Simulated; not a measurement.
**Scatterers in a Ni chain started as a zigzag**

Which defect blocks the current most, and in which spin?

Program: an electronic-structure code. Level of theory: DFT PBE, plane waves, PAW; relaxation of a chain's period, in the first sound run; inputs show where later runs differ. Results are calculated unless marked as measured.

## 1. Starting point

The cell holds 2 atoms: 2 Ni. Its edges and angles: a = 9.000 Å, b = 7.500 Å, c = 4.160 Å, α = 90.0°, β = 90.0°, γ = 90.0°. Vacuum lies along a and b. The structure's axis is c.

As a file:

```cif
data_structure
_symmetry_space_group_name_H-M 'P 1'
_symmetry_Int_Tables_number 1
_cell_length_a 9.0000
_cell_length_b 7.5000
_cell_length_c 4.1604
_cell_angle_alpha 90.000
_cell_angle_beta 90.000
_cell_angle_gamma 90.000
_cell_volume 280.83
loop_
_atom_site_label
_atom_site_type_symbol
_atom_site_fract_x
_atom_site_fract_y
_atom_site_fract_z
_atom_site_occupancy
Ni1 Ni 0.43855 0.50000 0.00000 1
Ni2 Ni 0.56145 0.50000 0.50000 1
```

## 2. Relaxing the period

Band widths follow the bond lengths, so the chain is relaxed first. The atoms and the third cell vector are free; the box across stays fixed as vacuum. Moments are seeded so that a magnetic state can form if it lies lower. A Fermi-Dirac smearing is set since the result may be a metal. The pressure printed is a third of the stress's trace over the whole box, vacuum included; only the stress along the axis is relaxed.

input.yaml

```yaml
crystal:
  lattice:
    - [9.0, 0.0, 0.0]
    - [0.0, 7.5, 0.0]
    - [0.0, 0.0, 4.1604490576]
  atoms:
    - { symbol: Ni, position: [0.438551389, 0.5, 0.0], spin: 1.0 }
    - { symbol: Ni, position: [0.561448611, 0.5, 0.5], spin: 1.0 }
magnetization:
  spin_polarized: true
kpoints:
  mp_grid: { grid: [1, 1, 20] }
scf:
  occupations: { method: fermi_dirac, width: 0.05 }
hamiltonian:
  xc: pbe
relax:
  cell: { fix: [a, b, alpha, beta, gamma] }
  max_steps: 60
```

Command:

```bash
> dft run input.yaml --threads 4 --pin off --max-ram 8192MiB --backend cpu --events-out ev --progress --plain --runs-dir out
```

Numbers of over 12 decimals in the logs are rounded to 6 here.

Output:

```text
Engine: dft, x86_64-unknown-linux-gnu
Pseudopotentials: kind: paw
Pseudopotential: Ni, paw, valence charge 18, recommended cutoff 420 eV (normal), Ni.paw
Functional definition: PBE
  parameter kappa = 0.804
  parameter beta = 0.066725
  exchange = pbe_x(kappa = kappa, mu = beta*pi^2/3)
  correlation = pbe_c(beta = beta)
Crystal: 2 atoms, lattice volume = 280.830 Å³
Basis set: ecut = 420 eV, 5475 PW (Γ), exchange–correlation on 128×108×60 points (8 copies of the dense FFT grid, shifted against one another)
Bands: 23, of which v1, the nominal top of the filled ones, is band 18 counted from 1 (17 counted from 0)
Symmetry: 8 space group operations
Space group: Pmma (ITA 51), of the structure as read, at distance tolerance 6.5e-5 Å
Magnetic group: BNS 51.289 (UNI 387), of the structure as read, at distance tolerance 6.5e-5 Å
k-points: 11 of 20
Non-local potential: Ni, projectors of the file, l = 0: 3, l = 1: 2, l = 2: 3, l = 3: 1
PAW form: soft (Blöchl's): semilocal exchange-correlation on the pseudo side does not see the compensation charge
PAW one-centre angular grid: Ni, 590 points (default); XC on 64 Gauss nodes
Initial density: superposition of atomic densities (neutral atoms: chi_scale 0, normalization atom)
Starting moments: Σ|m| = 2 μB on 2 of 2 sites
Initial wavefunctions: pseudopotential atomic-orbital guess
Functional: x = pbe(κ = 0.804, μ = 0.219515), c = pbe(β = 0.066725)
SCF iter   1: F=—  HF=-11671.878208 eV  |F-HF|=—  |Δ(HF+E_count)|=         —  Δρ=2.96e-2 (↑2.96e-2 ↓1.61e-2)  dr2=5.06e0  dr2_m=1.91e-1  M=2.148 μB ∫|m|=2.237 μB  β_m=0.30  ethr=3.10e-3  ⟨swp⟩=6.2  Hψ=2500  notcnv=0
Mixer restart at iter 1: flushing history
preconditioner: auto → LDOS  [metal: Δε(μ)=0.005 eV  Ē_g=4.006 eV  σ=0.050 eV  W_gap=0.02  n_scr=38 (ndim 8)  ℏωp=9.9 eV  f_vac=0.721  D(μ)=9.67/eV (n_scr^D=72)]
spin=Collinear: LDOS preconditioning applied to the charge; magnetization (m = ρ↑ − ρ↓) channel mixes plain (no charge-response kernel on spin).
SCF iter   2: F=—  HF=-11672.536914 eV  |F-HF|=—  |Δ(HF+E_count)|=   6.59e-1  Δρ=1.60e-2 (↑1.60e-2 ↓8.02e-3)  dr2=1.40e0  dr2_m=1.43e-1  M=2.208 μB ∫|m|=2.327 μB  β_m=0.48  ethr=3.10e-3  ⟨swp⟩=3.0  Hψ=1072  notcnv=0
SCF iter   3: F=—  HF=-11673.761361 eV  |F-HF|=—  |Δ(HF+E_count)|=    1.22e0  Δρ=5.08e-3 (↑5.08e-3 ↓4.60e-3)  dr2=1.52e-1  dr2_m=1.34e-2  M=2.120 μB ∫|m|=2.323 μB  β_m=0.55  ethr=3.10e-3  ⟨swp⟩=3.1  Hψ=950  notcnv=0
SCF iter   4: F=—  HF=-11674.094295 eV  |F-HF|=—  |Δ(HF+E_count)|=         —  Δρ=2.50e-3 (↑1.32e-3 ↓2.50e-3)  dr2=6.91e-3  dr2_m=4.95e-3  M=2.096 μB ∫|m|=2.333 μB  β_m=0.55  ethr=4.22e-4  ⟨swp⟩=3.0  Hψ=1000  notcnv=0
Mixer restart at iter 4: flushing history
SCF iter   5: F=—  HF=-11674.125757 eV  |F-HF|=—  |Δ(HF+E_count)|=   3.15e-2  Δρ=2.10e-3 (↑5.80e-4 ↓2.10e-3)  dr2=3.47e-3  dr2_m=3.62e-3  M=2.073 μB ∫|m|=2.313 μB  β_m=0.77  ethr=1.92e-5  ⟨swp⟩=2.5  Hψ=961  notcnv=0
SCF iter   6: F=—  HF=-11674.142856 eV  |F-HF|=—  |Δ(HF+E_count)|=   1.71e-2  Δρ=1.08e-3 (↑9.25e-4 ↓1.08e-3)  dr2=1.91e-3  dr2_m=1.29e-3  M=2.058 μB ∫|m|=2.309 μB  β_m=0.89  ethr=9.64e-6  ⟨swp⟩=2.5  Hψ=936  notcnv=0
SCF iter   7: F=—  HF=-11674.145572 eV  |F-HF|=—  |Δ(HF+E_count)|=   2.72e-3  Δρ=8.02e-4 (↑1.74e-4 ↓8.02e-4)  dr2=1.06e-3  dr2_m=4.69e-4  M=2.017 μB ∫|m|=2.281 μB  β_m=0.92  ethr=5.30e-6  ⟨swp⟩=2.5  Hψ=939  notcnv=0
SCF iter   8: F=—  HF=-11674.145331 eV  |F-HF|=—  |Δ(HF+E_count)|=   2.40e-4  Δρ=1.70e-4 (↑1.43e-4 ↓1.70e-4)  dr2=1.57e-4  dr2_m=5.91e-6  M=2.020 μB ∫|m|=2.284 μB  β_m=0.88  ethr=2.94e-6  ⟨swp⟩=2.1  Hψ=818  notcnv=0
SCF iter   9: F=—  HF=-11674.145280 eV  |F-HF|=—  |Δ(HF+E_count)|=   5.13e-5  Δρ=6.26e-5 (↑3.93e-5 ↓6.26e-5)  dr2=1.63e-6  dr2_m=4.82e-6  M=2.023 μB ∫|m|=2.286 μB  β_m=0.94  ethr=4.37e-7  ⟨swp⟩=2.0  Hψ=783  notcnv=0
SCF iter  10: F=—  HF=-11674.145279 eV  |F-HF|=—  |Δ(HF+E_count)|=   7.29e-7  Δρ=4.23e-5 (↑8.77e-6 ↓4.23e-5)  dr2=2.13e-6  dr2_m=1.35e-6  M=2.024 μB ∫|m|=2.287 μB  β_m=0.97  ethr=4.53e-9  ⟨swp⟩=2.0  Hψ=878  notcnv=0
SCF iter  11: F=—  HF=-11674.145281 eV  |F-HF|=—  |Δ(HF+E_count)|=   1.39e-6  Δρ=1.53e-5 (↑5.40e-6 ↓1.53e-5)  dr2=2.41e-7  dr2_m=2.43e-7  M=2.024 μB ∫|m|=2.287 μB  β_m=0.95  ethr=4.53e-9  ⟨swp⟩=2.4  Hψ=860  notcnv=0
SCF iter  12: F=—  HF=-11674.145281 eV  |F-HF|=—  |Δ(HF+E_count)|=   5.23e-8  Δρ=6.56e-6 (↑1.89e-6 ↓6.56e-6)  dr2=4.88e-8  dr2_m=4.06e-8  M=2.024 μB ∫|m|=2.287 μB  β_m=0.97  ethr=6.68e-10  ⟨swp⟩=2.0  Hψ=669  notcnv=0
SCF iter  13: F=-11674.145281 eV  HF=-11674.145281 eV  |F-HF|=5.06e-10  |Δ(HF+E_count)|=   1.26e-8  Δρ=9.74e-7 (↑8.84e-7 ↓9.74e-7)  dr2=3.65e-10  dr2_m=1.88e-9  M=2.024 μB ∫|m|=2.287 μB  ethr=1.36e-10  ⟨swp⟩=2.0  Hψ=1539  notcnv=0
SCF 1 converged in 13 iterations: F = -11674.145281 eV  dr2 = 3.65e-10
  greatest PAW one-centre occupation: 1.002 electrons in one spin orbital (limit 2), on the Ni atom at site 1 (counted from 0), in its partial waves of l = 1
relax step   1: F+E_penalty+E_count = -11674.14528091 eV  Δ(F+E_penalty+E_count) = +0.000e0 eV  max|allowed force component| = 7.395e-1 eV/Å  Δτ_max = 0.0000 Å  P = -1.166 GPa  Ω = 280.830 Å³  fix = [a, b, alpha, beta, gamma]  reactions: a -0.499, b -0.109 GPa  (13 SCF iters, dr2 threshold 1.00e-7 eV, accepted)
Crystal: 2 atoms, lattice volume = 268.873 Å³
Basis set: ecut = 420 eV, 5275 PW (Γ), exchange–correlation on 128×108×60 points (8 copies of the dense FFT grid, shifted against one another)
Initial density: handed on by an earlier stage of this run
Starting moments: Σ|m| = 2 μB on 2 of 2 sites; this step starts from the density that it was given
Initial wavefunctions: those handed on with the density
iter 1 solved again at ethr=4.96e-5 eV; its pass at ethr=3.10e-3 eV (dr2=1.79e-2 eV) is discarded
SCF iter   1: F=—  HF=-11674.342530 eV  |F-HF|=—  |Δ(HF+E_count)|=         —  Δρ=2.18e-3 (↑6.90e-4 ↓2.18e-3)  dr2=1.77e-2  dr2_m=2.49e-3  M=1.973 μB ∫|m|=2.241 μB  β_m=0.30  ethr=4.96e-5  ⟨swp⟩=2.0  Hψ=3223  notcnv=0
preconditioner: auto → LDOS  [metal: Δε(μ)=0.056 eV  Ē_g=4.036 eV  σ=0.050 eV  W_gap=0.27  n_scr=38 (ndim 8)  ℏωp=10.1 eV  f_vac=0.750  D(μ)=4.01/eV (n_scr^D=16)]
spin=Collinear: LDOS preconditioning applied to the charge; magnetization (m = ρ↑ − ρ↓) channel mixes plain (no charge-response kernel on spin).
SCF iter   2: F=—  HF=-11674.340887 eV  |F-HF|=—  |Δ(HF+E_count)|=   1.64e-3  Δρ=1.39e-3 (↑4.33e-4 ↓1.39e-3)  dr2=6.05e-3  dr2_m=1.16e-3  M=1.974 μB ∫|m|=2.243 μB  β_m=0.53  ethr=4.91e-5  ⟨swp⟩=2.0  Hψ=593  notcnv=0
[...]
relax step  11: F+E_penalty+E_count = -11675.37153275 eV  Δ(F+E_penalty+E_count) = -2.057e-1 eV  max|allowed force component| = 2.522e-1 eV/Å  Δτ_max = 0.0290 Å  P = -0.230 GPa  Ω = 161.486 Å³  energy of the carried Pulay correction = +5.426e-3 eV  fix = [a, b, alpha, beta, gamma]  reactions: a +0.530, b -0.118 GPa  (9 SCF iters, dr2 threshold 2.00e-7 eV, accepted)
relax step  12: F+E_penalty+E_count = -11675.31997742 eV  Δ(F+E_penalty+E_count) = +5.156e-2 eV  max|allowed force component| = 3.772e-1 eV/Å  Δτ_max = 0.0979 Å  P = +0.560 GPa  Ω = 147.977 Å³  energy of the carried Pulay correction = +6.228e-3 eV  fix = [a, b, alpha, beta, gamma]  (11 SCF iters, dr2 threshold 2.00e-7 eV, rejected (line search))
relax step  13: F+E_penalty+E_count = -11675.40212529 eV  Δ(F+E_penalty+E_count) = -3.059e-2 eV  max|allowed force component| = 5.210e-3 eV/Å  Δτ_max = 0.0361 Å  P = -0.037 GPa  Ω = 156.082 Å³  energy of the carried Pulay correction = +5.741e-3 eV  fix = [a, b, alpha, beta, gamma]  reactions: a +0.072, b -0.120 GPa  (14 SCF iters, accepted)
relax step  14: F+E_penalty+E_count = -11675.40218861 eV  Δ(F+E_penalty+E_count) = -6.331e-5 eV  max|allowed force component| = 4.779e-3 eV/Å  Δτ_max = 0.0013 Å  P = -0.005 GPa  Ω = 155.758 Å³  energy of the carried Pulay correction = +5.761e-3 eV  fix = [a, b, alpha, beta, gamma]  reactions: a +0.072, b -0.120 GPa  (7 SCF iters, dr2 threshold 1.03e-8 eV, accepted)
Basis set: ecut = 420 eV, 3025 PW (Γ), exchange–correlation on 128×108×32 points (8 copies of the dense FFT grid, shifted against one another)
Initial wavefunctions: pseudopotential atomic-orbital guess (no wavefunctions were taken with the density)
iter 1 solved again at ethr=2.54e-6 eV; its pass at ethr=3.10e-3 eV (dr2=9.16e-4 eV) is discarded
SCF iter   1: F=—  HF=-11675.398358 eV  |F-HF|=—  |Δ(HF+E_count)|=         —  Δρ=5.51e-4 (↑1.60e-4 ↓5.51e-4)  dr2=5.24e-4  dr2_m=6.46e-5  M=1.971 μB ∫|m|=2.097 μB  β_m=0.65  ethr=2.54e-6  ⟨swp⟩=3.0  Hψ=3617  notcnv=0
preconditioner: auto → LDOS  [metal: Δε(μ)=0.025 eV  Ē_g=5.248 eV  σ=0.050 eV  W_gap=0.12  n_scr=10 (ndim 8)  ℏωp=13.3 eV  f_vac=0.704  D(μ)=4.97/eV (n_scr^D=30)]
spin=Collinear: LDOS preconditioning applied to the charge; magnetization (m = ρ↑ − ρ↓) channel mixes plain (no charge-response kernel on spin).
SCF iter   2: F=—  HF=-11675.398317 eV  |F-HF|=—  |Δ(HF+E_count)|=   4.05e-5  Δρ=2.36e-4 (↑2.36e-4 ↓2.14e-4)  dr2=2.41e-4  dr2_m=5.05e-7  M=1.969 μB ∫|m|=2.095 μB  β_m=0.57  ethr=1.46e-6  ⟨swp⟩=2.5  Hψ=695  notcnv=0
SCF iter   3: F=—  HF=-11675.398279 eV  |F-HF|=—  |Δ(HF+E_count)|=   3.82e-5  Δρ=1.60e-4 (↑6.84e-5 ↓1.60e-4)  dr2=1.84e-5  dr2_m=1.37e-5  M=1.966 μB ∫|m|=2.092 μB  β_m=0.59  ethr=6.71e-7  ⟨swp⟩=2.3  Hψ=673  notcnv=0
SCF iter   4: F=—  HF=-11675.398298 eV  |F-HF|=—  |Δ(HF+E_count)|=   1.83e-5  Δρ=1.24e-4 (↑1.24e-4 ↓3.21e-5)  dr2=2.63e-5  dr2_m=3.59e-6  M=1.966 μB ∫|m|=2.092 μB  β_m=0.57  ethr=5.10e-8  ⟨swp⟩=2.0  Hψ=925  notcnv=0
SCF iter   5: F=—  HF=-11675.398298 eV  |F-HF|=—  |Δ(HF+E_count)|=   7.26e-8  Δρ=6.23e-5 (↑6.23e-5 ↓1.80e-5)  dr2=7.04e-6  dr2_m=9.98e-7  M=1.966 μB ∫|m|=2.091 μB  β_m=0.69  ethr=5.10e-8  ⟨swp⟩=1.9  Hψ=614  notcnv=0
SCF iter   6: F=—  HF=-11675.398298 eV  |F-HF|=—  |Δ(HF+E_count)|=   4.88e-7  Δρ=1.70e-5 (↑1.70e-5 ↓4.25e-6)  dr2=4.38e-7  dr2_m=8.86e-8  M=1.966 μB ∫|m|=2.091 μB  β_m=0.78  ethr=1.96e-8  ⟨swp⟩=1.8  Hψ=616  notcnv=0
SCF iter   7: F=—  HF=-11675.398298 eV  |F-HF|=—  |Δ(HF+E_count)|=   5.73e-9  Δρ=2.11e-6 (↑2.11e-6 ↓6.91e-7)  dr2=1.05e-8  dr2_m=1.80e-9  M=1.966 μB ∫|m|=2.090 μB  β_m=0.80  ethr=1.22e-9  ⟨swp⟩=1.9  Hψ=671  notcnv=0
SCF iter   8: F=—  HF=-11675.398298 eV  |F-HF|=—  |Δ(HF+E_count)|=  2.04e-10  Δρ=3.70e-7 (↑2.64e-7 ↓3.70e-7)  dr2=7.44e-11  dr2_m=1.21e-10  M=1.966 μB ∫|m|=2.090 μB  β_m=0.90  ethr=2.90e-11  ⟨swp⟩=2.0  Hψ=695  notcnv=0
SCF iter   9: F=—  HF=-11675.398299 eV  |F-HF|=—  |Δ(HF+E_count)|=   5.04e-7  Δρ=1.27e-7 (↑1.13e-7 ↓1.27e-7)  dr2=2.22e-11  dr2_m=1.28e-11  M=1.966 μB ∫|m|=2.090 μB  β_m=0.95  ethr=1.00e-12  ⟨swp⟩=3.2  Hψ=991  notcnv=0
SCF iter  10: F=-11675.398299 eV  HF=-11675.398299 eV  |F-HF|=6.37e-11  |Δ(HF+E_count)|=  6.29e-10  Δρ=2.94e-8 (↑2.01e-8 ↓2.94e-8)  dr2=2.54e-12  dr2_m=4.09e-13  M=1.966 μB ∫|m|=2.090 μB  ethr=1.00e-12  ⟨swp⟩=4.8  Hψ=2507  notcnv=0
SCF 15 converged in 10 iterations: F = -11675.398299 eV  dr2 = 2.54e-12
  greatest PAW one-centre occupation: 1.001 electrons in one spin orbital (limit 2), on the Ni atom at site 1 (counted from 0), in its partial waves of l = 1
relax step  15: F+E_penalty+E_count = -11675.39829856 eV  Δ(F+E_penalty+E_count) = +3.890e-3 eV  max|allowed force component| = 5.898e-3 eV/Å  Δτ_max = 0.0000 Å  P = -0.006 GPa  Ω = 155.758 Å³  fix = [a, b, alpha, beta, gamma]  reactions: a +0.074, b -0.124 GPa  stress off target by 3.02e-2 GPa on what of the cell is left free  SCF on the basis re-selected at this cell (its energy is not comparable with the rows above)  (10 SCF iters)
basis re-selected at this cell: Δ(F+E_penalty+E_count) = +3.890e-3 eV, ΔP = -0.002 GPa vs the last step (what re-selecting the basis moved, of the pressure what is left beyond the Pulay correction that the steps carried, after the strain that the cell walked since its last selection, with what the two solves' SCF thresholds leave and, on support functions, any second-order correction that the steps lacked; it is no measure of the basis error at this ecutwfc). The dense FFT grid was sized anew with the basis: this SCF ran on 64×54×16 points, the steps before it on 64×54×30, so part of this shift can come from that change (see relax.cell in the input reference). [rest of the remark cut]
SCF converged after 10 iterations
Magnetization: 1.9656 μB (18.9828 up, 17.0172 down)
Absolute magnetization: 2.0911 μB (∫|ρ↑−ρ↓|, with the PAW one-centre terms)
Spin contamination: 0.0229 ħ² per cell (⟨S²⟩ above its minimum at these occupations)
Per-site moments (μB) at R_I (Å): [(0.947564, 0.951025), (0.947564, 0.951025)]
Free energy (F): -11675.398299 eV
Harris-Foulkes:  -11675.398299 eV  (|F-HF|=6.37e-11)
Internal energy: -11675.356270 eV  (E = F + TS)
E sigma→0 (E₀):  -11675.377284 eV
Entropy (-TS):   -0.042028 eV (-21.014 meV/atom)
Fermi energy:    -1.392178 eV
--- Per-component energies (eV) ---
  E_band       = -1251.546433
  E_kinetic    = 562.079227
  E_local      = -18667.957787  (includes V_loc(G=0)·N_el)
  E_nonlocal   = 1283.711390
  E_hartree    = 8424.756723
  E_xc         = -163.716829
  E_vxc        = -210.472484  (∫ρ·V_xc dr)
  E_paw        = -3269.328399  (= ΣΔE_a)
  E_vpaw       = -1068.420940  (= ΣTr[D̂ρ^β])
  E_aug_tail   = 0.000959  (compensation charges beyond the density's cutoff)
  E_ewald      = 155.098446
  E_smearing   = -0.042028  (= −TS)
  E_closure    = 0.000000  (closes the sum)
  Σ components = -11675.398299   (vs F -11675.398299, Δ=0.00e0)
--- Forces (eV/Å), atoms counted from 1 ---
  atom   1  Ni    -0.00589792    -0.00000000    -0.00000000
  atom   2  Ni     0.00589792     0.00000000     0.00000000
  max |Σ_I F_I| component: 8.67e-19 eV/Å
--- Stress (GPa, compression-positive) ---
        0.073932       0.000000       0.000000
        0.000000      -0.123548      -0.000000
        0.000000      -0.000000       0.030225
  P = ⅓ Tr σ = -0.0065 GPa (-0.065 kbar)
--- Relaxed structure (14 steps of the walk, 13 accepted, 1 SCFs on fresh bases) ---
  F+E_penalty+E_count = -11675.39829856 eV   max|allowed force component| = 5.898e-3 eV/Å   (the final SCF, on the basis selected at the relaxed cell)
  cell:  # Å, volume = 155.7579 Å³
    - [9.0, 0, 0]
    - [0, 7.5, 0]
    - [0, 0, 2.307524]
  atoms:
    - { symbol: Ni, position: [0.389108, 0.5, 0] }
    - { symbol: Ni, position: [0.610892, 0.5, 0.5] }
```

Elapsed: 23 s, on 4 threads of Intel Xeon Platinum 8559C (Emerald Rapids), shared host; peak memory 0.67 GiB; 82 s of CPU time.

Step by step:

| step | energy less that of the first step (eV) | largest force component (eV/Å) | pressure (GPa) | volume (Å³) |
| --- | --- | --- | --- | --- |
| 1 | 0.0000 | 0.7395 | -1.17 | 280.83 |
| 2 | -0.1969 | 0.4959 | -0.91 | 268.87 |
| 3 | -0.3241 | 0.5705 | -0.08 | 255.32 |
| 4 | -0.4043 | 0.0197 | -0.15 | 241.28 |
| 5 | -0.4098 | 0.1234 | -0.01 | 236.25 |
| 6 | -0.4160 | 0.0944 | -0.02 | 230.98 |
| 7 | -0.4217 | 0.0065 | -0.12 | 217.12 |
| 8 | -0.5059 | 0.2841 | -0.40 | 203.44 |
| 9 | -0.7374 | 0.2114 | -0.88 | 189.40 |
| 10 | -1.0205 | 0.1322 | -1.17 | 175.36 |
| 11 | -1.2263 | 0.2522 | -0.23 | 161.49 |
| 12 | -1.1747 | 0.3772 | 0.56 | 147.98 |
| 13 | -1.2568 | 0.0052 | -0.04 | 156.08 |
| 14 | -1.2569 | 0.0048 | 0.00 | 155.76 |
| 15* | -1.2530 | 0.0059 | -0.01 | 155.76 |

Relaxation steps marked * repeat the geometry before them on a plane-wave basis chosen anew for their cell, so energy and pressure can jump there. Relaxation step 12 was tried and not accepted.

Forces are held to the 8 operations that the run works with; a distortion that breaks them can't arise in this run.

| cell as run | before | after | change |
| --- | --- | --- | --- |
| c (Å) | 4.160 | 2.308 | -44.5 % |

The atoms that moved most (Å, along periodic axes as changes of fractional coordinates times the final cell, across vacuum about the mean position):

| atom | dx | dy | dz | length |
| --- | --- | --- | --- | --- |
| Ni1 | -0.445 | 0.000 | 0.000 | 0.445 |
| Ni2 | 0.445 | 0.000 | 0.000 | 0.445 |

The relaxed structure:

```cif
data_structure
_symmetry_space_group_name_H-M 'P 1'
_symmetry_Int_Tables_number 1
_cell_length_a 9.0000
_cell_length_b 7.5000
_cell_length_c 2.3075
_cell_angle_alpha 90.000
_cell_angle_beta 90.000
_cell_angle_gamma 90.000
_cell_volume 155.76
loop_
_atom_site_label
_atom_site_type_symbol
_atom_site_fract_x
_atom_site_fract_y
_atom_site_fract_z
_atom_site_occupancy
Ni1 Ni 0.38911 0.50000 0.00000 1
Ni2 Ni 0.61089 0.50000 0.50000 1
```

Numbers from this step:

- energy at zero smearing: -11675.3773 eV
- total moment: 1.966 μB
- absolute moment: 2.091 μB
- cell length along the wire: 2.308 Å

Site moment by atom:

| atom | site moment (μB) |
| --- | --- |
| Ni1 | 0.948 |
| Ni2 | 0.948 |

The cell's length comes to 2.308 Å with an absolute moment of 2.09 μB a cell. That is -45 % against the start, more than a small adjustment.

(Part 1 of 6 ends here.)

[Logs are printed without paths, hosts, clocks, repeated set-up lines and the standing remarks that a program may print on its own settings, such as how far it seeks lower states.]

[Hosts, paths, dates, database ids (printed as entryN), source tags and the programs' standing remarks are cut or masked in the printed files.]
